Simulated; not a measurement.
**Mg3SnO (built on the sites of a database entry of Sr3SnO): phonon inputs changed**

Aim: a phonon run on Mg3SnO (built on the sites of a database entry of Sr3SnO) at the usual settings, then tests of other inputs against it.

Calculated with an electronic-structure code; DFT RPBE, scalar-relativistic, plane waves, PAW.

Most raw output is cut from this account.

The structure was built from a prototype and need not be the compound's stable phase.

## Step 1: The structure

It takes space group Pm-3m (No. 221, cubic). Conventional cell: a = 4.437 Å, b = 4.437 Å, c = 4.437 Å, α = 90.00°, β = 90.00°, γ = 90.00°. Nearest to Mg lie 2 O at 2.22 Å. Nearest to Sn lie 12 Mg at 3.14 Å. Nearest to O lie 6 Mg at 2.22 Å. Farther neighbours and most contacts between anions are not listed.

## Step 2: Zone-centre response

The cell comes from relaxations at this level that are not shown. The zone centre comes first: it holds the modes that light can see, as far as symmetry allows. No field response is asked, since the mesh shows no gap.

File input.yaml:

```yaml
crystal:
  lattice:
    - [4.4372553971, 0.0, 0.0]
    - [0.0, 4.4372553971, 0.0]
    - [0.0, 0.0, 4.4372553971]
  atoms:
    - { symbol: Mg, position: [0.0, 0.5, 0.5] }
    - { symbol: Mg, position: [0.5, 0.0, 0.5] }
    - { symbol: Mg, position: [0.5, 0.5, 0.0] }
    - { symbol: Sn, position: [0.0, 0.0, 0.0] }
    - { symbol: O, position: [0.5, 0.5, 0.5] }
kpoints:
  mp_grid: { grid: [8, 8, 8] }
hamiltonian:
  xc: rpbe
scf:
  occupations: { method: methfessel_paxton, width: 0.2 }
output:
  eigenvalues: true
phonons:
  method: dfpt
```

The run is started by

```
> dft run input.yaml --threads 8 --pin off --max-ram 14336MiB --backend cpu --events-out ev --progress --plain --runs-dir out
```

Elapsed: 15 s, on 8 threads of Intel Xeon Platinum 8375C at 2.90GHz (Ice Lake), shared host; peak memory 1.4 GiB; 1.7 min of CPU time.

Numbers from this step:

```yaml
volume_per_atom: 17.47 Å³
gap_on_the_k_mesh: 0 eV
sum_rule_residual_before_enforcement: 0.001003 eV/Å²
point_group: m-3m
highest_optical_mode_at_the_zone_centre_no_lo_to_term: 281.5 cm⁻¹
lowest_optical_zone_centre_mode: 144.1 cm⁻¹
```

Patterns of degenerate modes are one choice out of their space. Modes at Γ, with each element's share of the kinetic energy:

```
mode  frequency (cm⁻¹)  symmetry  Mg %  Sn %  O %
   1               0.0  acoustic    35    57    8
   2               0.0  acoustic    35    57    8
   3               0.0  acoustic    35    57    8
   4             144.1       T1u    58    40    1
   5             144.1       T1u    58    40    1
   6             144.1       T1u    58    40    1
   7             172.5       T2u   100     0    0
   8             172.5       T2u   100     0    0
   9             172.5       T2u   100     0    0
  10             247.4       T1u    40     1   59
  11             247.4       T1u    40     1   59
  12             247.4       T1u    40     1   59
  13             281.5       T1u    66     1   32
  14             281.5       T1u    66     1   32
  15             281.5       T1u    66     1   32
```

Displacements in mode 5 (144.1 cm⁻¹), the largest set to 1:
```
Mg1  0.00 -0.86 -0.79
Mg2  0.00 -1.00 -0.79
Mg3  0.00 -0.86 -0.92
Sn4  0.00  0.59  0.55
O5   0.00 -0.27 -0.25
```

Displacements in mode 7 (172.5 cm⁻¹), the largest set to 1:
```
Mg1  0.00 -0.31 -1.00
Mg2  0.28  0.00  1.00
Mg3 -0.28  0.31  0.00
Sn4  0.00  0.00  0.00
O5   0.00  0.00  0.00
```

Before it was imposed, the acoustic sum rule was missed by 0.0010 eV/Å². Small misses are needed for a sound result but don't prove that mesh and cutoff are converged. The lowest optical mode is real, 144 cm⁻¹.

## Step 3: Response at finite wavevector

Stability and thermal properties need the whole zone. Linear response on a 4×4×4 q mesh gives force constants as far as a supercell of that size would.

input.yaml: that of step 2 with these lines changed.

```diff
@@ -21 +21,8 @@
   method: dfpt
+  qmesh: [4, 4, 4]
+  temperatures: { t_max: 1000, t_step: 50 }
+  qpath:
+    path:
+      - [[0.0, 0.0, 0.0], [0.0, 0.5, 0.0], [0.5, 0.5, 0.0], [0.0, 0.0, 0.0], [0.5, 0.5, 0.5], [0.0, 0.5, 0.0]]
+      - [[0.5, 0.5, 0.5], [0.5, 0.5, 0.0]]
+    npoints: 10
```

Run time: 6 min. Hardware: 8 threads; peak memory 3.1 GiB; 44 min of CPU time.

Numbers from this step:

* sum-rule residual before enforcement: 1.00e-3 eV/Å²
* lowest frequency on the path: 0 cm⁻¹
* highest frequency on the path or at a solved wavevector: 369.7 cm⁻¹
* mean frequency: 192.8 cm⁻¹
* Debye temperature (second moment): 386 K
* logarithmic mean frequency: 174.8 cm⁻¹
* lowest mode on the q mesh (acoustic modes at Γ apart): 58.91 cm⁻¹
* zero-point energy per atom: 35.85 meV
* heat capacity at 300 K: 23.02 J/(mol atoms K)
* vibrational entropy at 300 K: 30.34 J/(mol atoms K)

Frequencies (cm⁻¹) solved at each irreducible wavevector; negative means imaginary. Frequencies by wavevector, by row:

```
q in reciprocal lattice units  star  mode 1  mode 2  mode 3  mode 4  mode 13  mode 14  mode 15
                        0 0 0     1       0       0       0   144.1    281.5    281.5    281.5
                     0 0 0.25     6    59.8    59.8    84.2   141.1    278.3    278.3    307.2
                     0 0 -0.5     3    88.8    88.8     119   131.4    285.5    285.5    355.1
                  0 0.25 0.25    12    58.9    73.8   109.5     141    272.6    299.2    327.7
                  0 0.25 -0.5    12    86.5    87.4    95.9   131.3      269    318.2    322.6
                  0 -0.5 -0.5     3    59.1    79.9    79.9    97.5    262.6      294    346.8
               0.25 0.25 0.25     8    80.4    80.4   105.4   134.5    268.5    301.9    327.9
               0.25 0.25 -0.5    12    82.3    93.8   102.6     125    284.3    284.4      347
               0.25 -0.5 -0.5     6      94      94    97.9    99.7    265.6    265.6      368
               -0.5 -0.5 -0.5     1   100.5   100.5   100.5   105.6    284.5    284.5      365
```

Symmetry leaves 10 wavevectors to solve. The lowest mode among them, the acoustic zeros apart, lies at q = (0, 0.25, 0.25) and is real, 58.9 cm⁻¹.

## Step 4: Test: a path without a q mesh

The change under test: a path without a q mesh. Against the base run the input also has a cap on SCF iterations.

input.yaml, the sections that differ from step 3:

```yaml
scf:
  occupations: { method: methfessel_paxton, width: 0.2 }
  max_iter: 90
phonons:
  method: dfpt
  qpath: { path: [[0, 0, 0], [0.5, 0, 0]], npoints: 10 }
# crystal, kpoints, hamiltonian, output: as in step 3
```

Wall time 0.02 s (8 threads); peak memory 0.043 GiB.

The input was rejected at the start.

The program's message: “Error: invalid value for `phonons.qpath`: set with method: dfpt but no qmesh — the dispersion is interpolated from the force constants that qmesh's solves give; without qmesh the run has at most the z …”

The fault put into the input: a path without a q mesh.

## Step 5: Test: first element's mass doubled

The change under test: first element's mass doubled. Force constants stay, and frequencies scale with the masses. Against the base run the input also has a 2×2×2 q mesh.

input.yaml, the sections that differ from step 4:

```yaml
scf:
  occupations: { method: methfessel_paxton, width: 0.2 }
phonons:
  method: dfpt
  qmesh: [2, 2, 2]
  temperatures: { t_max: 1000, t_step: 50 }
  qpath:
    path:
      - [[0.0, 0.0, 0.0], [0.0, 0.5, 0.0], [0.5, 0.5, 0.0], [0.0, 0.0, 0.0], [0.5, 0.5, 0.5], [0.0, 0.5, 0.0]]
      - [[0.5, 0.5, 0.5], [0.5, 0.5, 0.0]]
    npoints: 10
  masses: [{ species: Mg, mass: 48.61 }]
# crystal, kpoints, hamiltonian, output: as in step 4
```

Wall time 68 s (8 threads); peak memory 1.2 GiB.

Numbers from this step:

```
highest frequency on the path or at a solved wavevector : 330.8 cm⁻¹
highest optical mode at the zone centre (no LO-TO term) : 258.8 cm⁻¹
lowest optical zone-centre mode                         : 120.1 cm⁻¹
lowest mode on the q mesh (acoustic modes at Γ apart)   : 59.13 cm⁻¹
```

Frequencies (cm⁻¹) solved at each irreducible wavevector; negative means imaginary. Frequencies by wavevector, by row:

```
q in reciprocal lattice units  star  mode 1  mode 2  mode 3  mode 4  mode 13  mode 14  mode 15
                        0 0 0     1       0       0       0   120.1    258.8    258.8    258.8
                     0 0 -0.5     3    86.7    86.7    94.6    94.6    280.5    280.5    330.8
                  0 -0.5 -0.5     3    59.1    68.9      77      77    245.2    248.6    248.6
               -0.5 -0.5 -0.5     1      71      71      71   104.4    284.5    284.5    284.5
```

With first element's mass doubled the lowest optical mode at Γ goes from 144.1 to 120.1 cm⁻¹ and the highest from 281.5 to 258.8 cm⁻¹.

## Step 6: What came out

```yaml
highest_optical_mode_at_the_zone_centre_no_lo_to_term_base: 282 cm⁻¹
lowest_optical_zone_centre_mode_base: 144 cm⁻¹
highest_optical_mode_at_the_zone_centre_no_lo_to_term_first_element_s_mass_doubled: 259 cm⁻¹
lowest_optical_zone_centre_mode_first_element_s_mass_doubled: 120 cm⁻¹
```

With a path without a q mesh the run was refused at the start: a path without a q mesh. With first element's mass doubled the lowest optical mode at Γ goes from 144.1 to 120.1 cm⁻¹ and the highest from 281.5 to 258.8 cm⁻¹. With no gap, or one that is small against the smearing, the frequencies hang on the k mesh and the smearing, most of all near Kohn anomalies. Spin-orbit coupling is left out, which can matter for the heavy elements here. A phonon run warned that its eigensolver left some bands unconverged in a pass. The starting cell was built on a prototype and not taken from a measurement, so the phase need not exist. These are harmonic frequencies at zero temperature: anharmonic shifts, linewidths and thermal expansion are left out.

[Logs are printed without paths, hosts, clocks, repeated set-up lines and the standing remarks that a program may print on its own settings, such as how far it seeks lower states.]

[Hosts, paths, dates, database ids (printed as entryN), source tags and the programs' standing remarks are cut or masked in the printed files.]
